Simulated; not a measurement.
# I(V) of V(100) / 4 layers LiH / V(100), part 2 of 2

How much leaks through the barrier in V(100) / 4 layers LiH / V(100)?

unnamed code; plane-wave DFT, PBE+D3(BJ), PAW files; relaxation of a short slab with its lowest layers held; PAW set soft_1 (the session's first sound run).

So far. Step 2 (Relaxation of a short slab): The largest force component on a free atom ends at 0.024 eV/Å, under the tolerance of 0.03, after 8 steps.

**3. The bias sweep**

Bulk layers are now laid under and over the relaxed middle, so that the leads repeat exactly. The density is solved on a 6×6 mesh with one point along the slab's normal, since vacuum closes the cell; the transmission takes a finer 18×18 mesh, because tunnelling weighs small parts of the zone. The current is taken at 300 K, and the energy step of 0.036 eV resolves that Fermi function; the density is filled with the wider smearing of 0.1 eV, which the coarser mesh needs. The outer part of each lead acts as a reservoir.

This step: plane-wave DFT, PBE, PAW files; density and current solved under bias between two reservoirs (Landauer), middle relaxed in a short slab, bulk layers laid on; PAW set soft_1.

System of this step: V(100) / 4 layers LiH / V(100). The cell holds 39 atoms: 31 V, 4 H and 4 Li. Cell: a = 3.026 Å, b = 3.026 Å, c = 66.777 Å, α = 90.0°, β = 90.0°, γ = 90.0°. It derives from LiH and V. Regions: left lead, 16 atoms (16 V); barrier, 8 atoms (4 H and 4 Li); right lead, 15 atoms (15 V). Vacuum lies along c.

input.yaml

```yaml
crystal:
  lattice:
    - [3.026, 0.0, 0.0]
    - [0.0, 3.026, 0.0]
    - [0.0, 0.0, 66.7774493936]
  atoms:
    - { symbol: V, position: [0.5, 0.5, 0.1048258067] }
    - { symbol: V, position: [0.0, 0.0, 0.127483156] }
    - { symbol: V, position: [0.5, 0.5, 0.1501405054] }
    - { symbol: V, position: [0.0, 0.0, 0.1727978547] }
    - { symbol: V, position: [0.5, 0.5, 0.1954552041] }
    - { symbol: V, position: [0.0, 0.0, 0.2181125534] }
    - { symbol: V, position: [0.5, 0.5, 0.2407699028] }
    - { symbol: V, position: [0.0, 0.0, 0.2634272522] }
    - { symbol: V, position: [0.5, 0.5, 0.2860846015] }
    - { symbol: V, position: [0.0, 0.0, 0.3087419509] }
    - { symbol: V, position: [0.5, 0.5, 0.3313993002] }
    - { symbol: V, position: [0.0, 0.0, 0.3540566496] }
    - { symbol: V, position: [0.5, 0.5, 0.3767139989] }
    - { symbol: V, position: [0.0, 0.0, 0.3993713483] }
    - { symbol: V, position: [0.5, 0.5, 0.421280931] }
    - { symbol: V, position: [0.0, 0.0, 0.4407771039] }
    - { symbol: H, position: [0.0, 0.0, 0.4689142535] }
    - { symbol: Li, position: [0.5, 0.5, 0.4690141003] }
    - { symbol: H, position: [0.5, 0.5, 0.4970209489] }
    - { symbol: Li, position: [0.0, 0.0, 0.4970391206] }
    - { symbol: H, position: [0.0, 0.0, 0.5250759685] }
    - { symbol: Li, position: [0.5, 0.5, 0.5250524805] }
    - { symbol: H, position: [0.5, 0.5, 0.5531775829] }
    - { symbol: Li, position: [0.0, 0.0, 0.553078796] }
    - { symbol: V, position: [0.5, 0.5, 0.5812727466] }
    - { symbol: V, position: [0.0, 0.0, 0.6006286517] }
    - { symbol: V, position: [0.5, 0.5, 0.6232860011] }
    - { symbol: V, position: [0.0, 0.0, 0.6459433504] }
    - { symbol: V, position: [0.5, 0.5, 0.6686006998] }
    - { symbol: V, position: [0.0, 0.0, 0.6912580491] }
    - { symbol: V, position: [0.5, 0.5, 0.7139153985] }
    - { symbol: V, position: [0.0, 0.0, 0.7365727478] }
    - { symbol: V, position: [0.5, 0.5, 0.7592300972] }
    - { symbol: V, position: [0.0, 0.0, 0.7818874466] }
    - { symbol: V, position: [0.5, 0.5, 0.8045447959] }
    - { symbol: V, position: [0.0, 0.0, 0.8272021453] }
    - { symbol: V, position: [0.5, 0.5, 0.8498594946] }
    - { symbol: V, position: [0.0, 0.0, 0.872516844] }
    - { symbol: V, position: [0.5, 0.5, 0.8951741933] }
kpoints:
  mp_grid: { grid: [6, 6, 1] }
hamiltonian:
  xc: pbe
  pseudopotentials: { kind: paw, paw: { folder: soft_1 } }
scf:
  occupations: { method: fermi_dirac, width: 0.1 }
  max_iter: 80
output:
  current_voltage:
    leads: [[5, 7], [32, 34]]
    bias: [0.25, 0.5, 1.0]
    kmesh: [18, 18]
    de: 0.036
    electrode_ends: [15, 24]
  write_potential: true
  write_density: true
  volumetric_format: npy
  elf: true
```

Command:

```console
$ dft run input.yaml --threads 4 --pin off --max-ram 15360MiB --backend cpu --events-out ev --progress --plain --runs-dir out
```

Numbers of over 12 decimals in the logs are rounded to 6 here.

What it wrote:

```text
[...]
Crystal: 39 atoms, lattice volume = 611.459 Å³
Basis set: ecut = 420 eV, 11799 PW (Γ)
Bands: 252, of which v1, the nominal top of the filled ones, is band 210 counted from 1 (209 counted from 0)
Symmetry: 8 space group operations
[...]
k-points: 10 of 36
[...]
SCF iter   1: F=—  HF=-91186.113466 eV  |F-HF|=—  |Δ(HF+E_count)|=         —  Δρ=9.66e-2  dr2=1.61e3  ethr=3.10e-3  ⟨swp⟩=9.9  Hψ=10874  notcnv=0
[...]
SCF iter  17: F=-91166.380789 eV  HF=-91166.380789 eV  |F-HF|=2.41e-8  |Δ(HF+E_count)|=   1.67e-9  Δρ=1.27e-6  dr2=3.18e-8  ethr=2.39e-11  ⟨swp⟩=22.5  Hψ=13014  notcnv=0
SCF 1 converged in 17 iterations: F = -91166.380789 eV  dr2 = 3.18e-8
[...]
bias +0 V, iteration  1: dr2 3.12e-1 eV, mean Fermi level 10.9363 eV
bias +0 V, iteration  2: dr2 3.83e-3 eV, mean Fermi level 10.9372 eV
bias +0 V, iteration  3: dr2 1.01e-3 eV, mean Fermi level 10.9356 eV
bias +0 V, iteration  4: dr2 1.04e-4 eV, mean Fermi level 10.9364 eV
bias +0 V, iteration  5: dr2 2.56e-5 eV, mean Fermi level 10.9366 eV
bias +0 V, iteration  6: dr2 6.94e-6 eV, mean Fermi level 10.9366 eV
bias +0 V, iteration  7: dr2 2.00e-7 eV, mean Fermi level 10.9367 eV
bias +0 V, iteration  8: dr2 1.07e-8 eV, mean Fermi level 10.9367 eV
bias +0.25 V, iteration  1: dr2 9.26e2 eV, mean Fermi level 10.9390 eV
bias +0.25 V, iteration  2: dr2 1.41e2 eV, mean Fermi level 10.9338 eV
bias +0.25 V, iteration  3: dr2 2.67e0 eV, mean Fermi level 10.9330 eV
bias +0.25 V, iteration  4: dr2 1.13e-2 eV, mean Fermi level 10.9342 eV
bias +0.25 V, iteration  5: dr2 2.20e-4 eV, mean Fermi level 10.9341 eV
bias +0.25 V, iteration  6: dr2 3.27e-5 eV, mean Fermi level 10.9340 eV
bias +0.25 V, iteration  7: dr2 3.46e-6 eV, mean Fermi level 10.9340 eV
bias +0.25 V, iteration  8: dr2 4.19e-7 eV, mean Fermi level 10.9340 eV
bias +0.25 V, iteration  9: dr2 5.29e-8 eV, mean Fermi level 10.9339 eV
bias +0.5 V, iteration  1: dr2 2.25e-4 eV, mean Fermi level 10.9312 eV
bias +0.5 V, iteration  2: dr2 1.45e-5 eV, mean Fermi level 10.9307 eV
bias +0.5 V, iteration  3: dr2 7.75e-7 eV, mean Fermi level 10.9306 eV
bias +0.5 V, iteration  4: dr2 1.34e-6 eV, mean Fermi level 10.9306 eV
bias +0.5 V, iteration  5: dr2 1.38e-7 eV, mean Fermi level 10.9306 eV
bias +0.5 V, iteration  6: dr2 1.18e-8 eV, mean Fermi level 10.9306 eV
bias +1 V, iteration  1: dr2 1.06e-3 eV, mean Fermi level 10.9243 eV
bias +1 V, iteration  2: dr2 1.93e-4 eV, mean Fermi level 10.9235 eV
bias +1 V, iteration  3: dr2 5.41e-5 eV, mean Fermi level 10.9235 eV
bias +1 V, iteration  4: dr2 1.30e-5 eV, mean Fermi level 10.9235 eV
bias +1 V, iteration  5: dr2 7.14e-6 eV, mean Fermi level 10.9235 eV
bias +1 V, iteration  6: dr2 2.62e-6 eV, mean Fermi level 10.9234 eV
bias +1 V, iteration  7: dr2 6.03e-8 eV, mean Fermi level 10.9234 eV
transmission: 204 of 1980 steps passed
transmission: 396 of 1980 steps passed
[...]
transmission: 1980 of 1980 steps passed
[...]
SCF converged after 17 iterations
Free energy (F): -91166.380789 eV
[...]
Internal energy: -91164.616359 eV  (E = F + TS)
E sigma→0 (E₀):  -91165.498574 eV
Entropy (-TS):   -1.764430 eV (-45.242 meV/atom)
Fermi energy:    10.932199 eV
[...]
--- Band table (eV; the first three rows and the last of 10) ---
  k-point 0: bands = [... 206 lower, 11.3471, 11.3508, 11.3871, 11.3871, 11.4074, 11.4074, 11.4280, 11.4318, ... 38 higher]
  k-point 1: bands = [... 206 lower, 11.1705, 11.1825, 11.2100, 11.2627, 11.2666, 11.2850, 11.3059, 11.3860, ... 38 higher]
  k-point 2: bands = [... 206 lower, 11.0436, 11.0550, 11.1244, 11.1462, 11.1552, 11.1711, 11.1723, 11.1985, ... 38 higher]
  k-point 9: bands = [... 206 lower, 10.6293, 10.7375, 10.7375, 11.0326, 11.0326, 11.1318, 11.1318, 11.4024, ... 38 higher]
--- Current–voltage curve ---
  leads      : [5, 7] from 7.00 to 26.67 and [32, 34] from 40.11 to 59.78 Å, reservoirs outside 19.52 and 47.26
  electrodes : end at 29.43 and 38.82 Å
  density    : 507 bands, filled at a thermal energy of 1.000e-1 eV; current at 300 K
  bias (V)   current (A)   every other point   every other energy   edges, levels   drop (V)   electrons moved   misfit (meV)   iterations
        +0      0.0000e0            0.0000e0             0.0000e0        0.0000e0     +0.000            0.00e0           34.3   8
     +0.25     4.4468e-8           4.9229e-8            4.4800e-8       1.4491e-8     +0.249           2.50e-3           34.4   9
      +0.5     1.1193e-7           1.2230e-7            1.1203e-7       2.8023e-8     +0.499           5.01e-3           34.4   6
        +1     2.9512e-7           3.6565e-7            2.9533e-7       6.4336e-9     +0.997           1.00e-2           34.3   7
  At 0 V the conductance is 2.2836e-7 S, 2.4939e12 S/m².
```

Wall time 38 min (4 threads of Arm Neoverse V1, shared host); peak memory 7.4 GiB; 2.3 h of CPU time.

Numbers from this step:

```yaml
free_energy: -91166.3808 eV
energy_at_zero_smearing: -91165.4986 eV
fermi_energy: 10.93 eV
conductance_at_0_v: 2.49e12 S/m²
conductance_at_0_v_per_cell: 0.002947 G₀
current_at_0p25_v: 4.45e-8 A
voltage_drop_at_0p25_v: 0.2495 V
current_at_0p5_v: 1.12e-7 A
voltage_drop_at_0p5_v: 0.4988 V
current_at_1_v: 2.95e-7 A
voltage_drop_at_1_v: 0.9970 V
cell_area: 9.157 Å²
i_v_at_the_lowest_positive_bias_per_cell: 0.002296 G₀
```

Cell area 9.157 Å². The current through one cell, I by bias:

| bias (V) | current through one cell, I (nA) |
| --- | --- |
| 0.000 | 0 |
| 0.250 | 44.5 |
| 0.500 | 112 |
| 1.000 | 295 |

Curves for up to five of the biases; the window between the two Fermi levels is ±V/2. Transmission per spin, zone mean against energy, zero at the mean Fermi level; read off at these points:

| energy (eV) | 0 V | 0.25 V | 0.5 V | 1 V |
| --- | --- | --- | --- | --- |
| -0.792 | - | - | - | 2.2e-4 |
| -0.720 | - | - | - | 1.7e-4 |
| -0.648 | - | - | - | 2.5e-4 |
| -0.540 | - | - | 4.4e-4 | 1.8e-4 |
| -0.468 | - | - | 5.5e-4 | 8.7e-4 |
| -0.396 | - | 4.7e-4 | 9.3e-4 | 8.3e-4 |
| -0.324 | - | 6.4e-4 | 7.8e-4 | 6.2e-4 |
| -0.252 | 0.00126 | 0.00138 | 6.4e-4 | 7.0e-4 |
| -0.144 | 0.00749 | 0.00112 | 0.00104 | 8.8e-4 |
| -0.072 | 0.00304 | 0.00159 | 0.00118 | 0.00132 |
| 0.000 | 0.00261 | 0.00223 | 0.00192 | 0.00190 |
| 0.072 | 0.00345 | 0.00263 | 0.00247 | 0.00821 |
| 0.144 | 0.0107 | 0.00361 | 0.00366 | 0.00340 |
| 0.252 | 0.00868 | 0.00716 | 0.00943 | 0.00619 |
| 0.324 | - | 0.0129 | 0.0118 | 0.00814 |
| 0.396 | - | 0.0256 | 0.0144 | 0.0103 |
| 0.468 | - | - | 0.0204 | 0.0110 |
| 0.540 | - | - | 0.0247 | 0.0111 |
| 0.648 | - | - | - | 0.0122 |
| 0.720 | - | - | - | 0.00945 |
| 0.792 | - | - | - | 0.00352 |

Table of open channels of the leads at 0 V, zone mean by energy, zero at the Fermi level:

| energy (eV) | channels left | channels right |
| --- | --- | --- |
| -0.288 | 2.77 | 2.80 |
| -0.252 | 2.94 | 2.98 |
| -0.216 | 2.95 | 2.92 |
| -0.180 | 2.82 | 2.82 |
| -0.144 | 2.79 | 2.80 |
| -0.108 | 2.77 | 2.75 |
| -0.072 | 2.61 | 2.61 |
| -0.036 | 2.50 | 2.50 |
| 0.000 | 2.44 | 2.44 |
| 0.036 | 2.39 | 2.39 |
| 0.072 | 2.33 | 2.33 |
| 0.108 | 2.19 | 2.19 |
| 0.144 | 2.10 | 2.10 |
| 0.180 | 2.05 | 2.05 |
| 0.216 | 1.98 | 2.01 |
| 0.252 | 1.84 | 1.84 |
| 0.288 | 1.71 | 1.71 |

Table of Hartree potential energy less that at 0 V, planar mean by z:

| z (Å) | 0.25 V (eV) | 0.5 V (eV) | 1 V (eV) |
| --- | --- | --- | --- |
| 0 | -0.00254 | -0.00442 | -0.0101 |
| 2 | 0.0501 | 0.101 | 0.200 |
| 4 | 0.101 | 0.202 | 0.402 |
| 6 | 0.125 | 0.250 | 0.499 |
| 8 | 0.122 | 0.244 | 0.487 |
| 10 | 0.122 | 0.244 | 0.487 |
| 12 | 0.122 | 0.244 | 0.487 |
| 14 | 0.122 | 0.244 | 0.486 |
| 16 | 0.122 | 0.243 | 0.486 |
| 18 | 0.122 | 0.243 | 0.484 |
| 20 | 0.122 | 0.243 | 0.485 |
| 22 | 0.122 | 0.243 | 0.486 |
| 24 | 0.122 | 0.244 | 0.486 |
| 26 | 0.122 | 0.243 | 0.486 |
| 28 | 0.122 | 0.242 | 0.485 |
| 30 | 0.125 | 0.249 | 0.498 |
| 32 | 0.0804 | 0.165 | 0.335 |
| 34 | 0.00361 | 0.0135 | 0.0386 |
| 36 | -0.0744 | -0.145 | -0.279 |
| 38 | -0.127 | -0.256 | -0.511 |
| 40 | -0.127 | -0.255 | -0.511 |
| 42 | -0.128 | -0.256 | -0.512 |
| 44 | -0.128 | -0.256 | -0.513 |
| 46 | -0.127 | -0.256 | -0.512 |
| 48 | -0.128 | -0.256 | -0.512 |
| 50 | -0.128 | -0.256 | -0.513 |
| 52 | -0.128 | -0.256 | -0.513 |
| 54 | -0.128 | -0.256 | -0.513 |
| 56 | -0.128 | -0.256 | -0.513 |
| 58 | -0.128 | -0.256 | -0.513 |
| 60 | -0.128 | -0.256 | -0.514 |
| 62 | -0.122 | -0.245 | -0.490 |
| 64 | -0.0754 | -0.151 | -0.302 |
| 66 | -0.0230 | -0.0454 | -0.0920 |

Electrostatic potential energy in the ca plane at fractional y = 0.500, with atoms of V and Li and H within 0.2 Å of it. With pseudopotentials it is smooth inside the atoms' cores, unlike the true potential.

Ten even steps from '0' (-29 eV) to '9' (13 eV), each cell a mean:
```
99999999999999999999999999999999999999999999
99998899999999889999999754799996457999975469
99854589978986448998897200179961003899820016
99720279614983016982286000059840000699600004
99831389746984126985586100059950001799710005
99976799999998678999998411489984115899851148
99999999999999999999999887899998789999998789
99999999999999999999999999999999999999999999
```
Columns run along c (16.0 Å, from fractional 0.45 to 0.69 of the cell; values clipped at the 3rd and 97th percentile), rows up along a (3.0 Å). Atoms in or near the plane, at fractional coordinates: Li at (0.47, 0.50), H at (0.50, 0.50), Li at (0.53, 0.50), H at (0.55, 0.50), V at (0.58, 0.50), V at (0.62, 0.50), V at (0.67, 0.50).

ELF in the ca plane at fractional y = 0.500, with atoms of V and Li and H within 0.2 Å of it. It is the smooth field of the valence electrons, not physical close to the nuclei.

Values in units of 1e-1, 5 rows by 16 columns, each cell a mean:
```
4.8 3.2 2.9 4.8 2.8 3.2 5.0 2.5 0.7 3.1 3.9 0.7 0.7 3.5 2.7 2.3
3.8 3.7 4.2 3.6 3.8 4.1 4.6 2.3 2.4 7.6 9.2 2.0 2.0 9.1 5.0 5.2
2.8 4.8 5.6 2.7 4.9 5.4 3.9 3.0 6.0 8.0 9.6 4.5 4.3 9.7 5.9 6.7
4.3 3.0 3.2 4.2 2.9 3.1 4.9 2.3 0.9 6.7 8.3 1.0 1.0 7.9 4.2 3.7
4.7 4.0 3.9 4.8 3.6 4.2 4.8 2.5 0.9 1.7 2.1 0.8 0.8 2.0 2.4 3.1
```
Columns run along c (16.0 Å, from fractional 0.35 to 0.59 of the cell), rows up along a (3.0 Å). Atoms in or near the plane, at fractional coordinates: V at (0.38, 0.50), V at (0.42, 0.50), Li at (0.47, 0.50), H at (0.50, 0.50), Li at (0.53, 0.50), H at (0.55, 0.50), V at (0.58, 0.50).

Valence density in the ca plane at fractional y = 0.500, with atoms of V and Li and H within 0.2 Å of it. It is the smooth field of the valence electrons, not physical close to the nuclei.

Values in units of 1e0 e/Å³, 5 rows by 16 columns, each cell a mean:
```
0.3 0.2 0.3 0.3 0.2 0.3 0.3 0.2 0.1 0.1 0.1 0.1 0.1 0.1 0.1 0.1
3.0 0.2 2.4 3.1 0.3 2.5 3.0 0.2 0.2 1.0 0.2 0.3 0.7 0.6 0.4 0.3
6.6 0.3 5.2 7.0 0.3 5.5 6.7 0.2 0.7 3.7 0.5 0.7 2.4 2.0 0.8 0.6
1.5 0.2 1.2 1.5 0.2 1.2 1.5 0.2 0.1 0.3 0.2 0.2 0.2 0.2 0.2 0.2
0.2 0.2 0.2 0.3 0.2 0.2 0.3 0.2 0.1 0.1 0.1 0.1 0.0 0.0 0.1 0.1
```
Columns run along c (16.0 Å, from fractional 0.34 to 0.57 of the cell), rows up along a (3.0 Å). Atoms in or near the plane, at fractional coordinates: V at (0.38, 0.50), V at (0.42, 0.50), Li at (0.47, 0.50), H at (0.50, 0.50), Li at (0.53, 0.50), H at (0.55, 0.50).

The biased cycles converged, and the potential of a lead differs from one period to the next by at most 34 meV, within some hundredths of an eV as wanted.

By hand: at 1 V the transmission averages 0.00380 per spin between −V/2 and V/2, so I ≈ G0 T V = 7.748×10⁻⁵ S × 0.00380 × 1 V = 2.9e-7 A, against 3.0e-7 A from the program's sum.

**4. Slope of the curve**

This step: plane-wave DFT, PBE, PAW files; density and current solved under bias between two reservoirs (Landauer), differences of the sweep; PAW set soft_1.

Table of dI/dV by differences by bias:

| bias (V) | dI/dV by differences (G0 a cell) |
| --- | --- |
| 0.125 | 0.00230 |
| 0.375 | 0.00348 |
| 0.750 | 0.00473 |

**5. Results**

* conductance at 0 V: 2.5e12 S/m²
* current density at 0.25 V: 4.86e11 A/m²
* current density at 0.5 V: 1.22e12 A/m²
* current density at 1 V: 3.22e12 A/m²
* voltage drop at 1 V: 0.997 V

**Reading.** The junction passes 3.2e12 A/m² at 1 V and has a conductance of 2.5e12 S/m² at 0 V. With 0.0029 G0 per surface cell the junction is in the tunnelling regime. 99.7 % of the bias falls between the cuts in the two leads at 1 V, the rest at the reservoirs. I/V changes by a factor of 1.7 from 0.25 to 1 V: the curve is superlinear. The conductance at 0 V is 1.3 times I/V at 0.25 V: the 0 V transmission averaged over ±0.125 eV is 0.0031; the step from there to 0.0023 is the change of the transmission under bias. Inside the window of the last bias the transmission varies by a factor of 19, so the current hangs on where the levels lie against the Fermi energies. The program's estimate of what unresolved edges and levels may hide is 0.33 times the current at worst; it passes a fifth at 0.25 and 0.5 V, so those currents, and ratios taken from them, are uncertain by as much. On every other k-point the current differs by up to 24 % (at 1 V), so the mesh isn't converged. A semilocal functional makes the barrier's gap too small, which is expected to leave the current too high. The LiH is strained by 4.8 % in plane.

[Logs are printed without paths, hosts, clocks, repeated set-up lines and the standing remarks that a program may print on its own settings, such as how far it seeks lower states.]

[Hosts, paths, dates, database ids (printed as entryN), source tags and the programs' standing remarks are cut or masked in the printed files.]
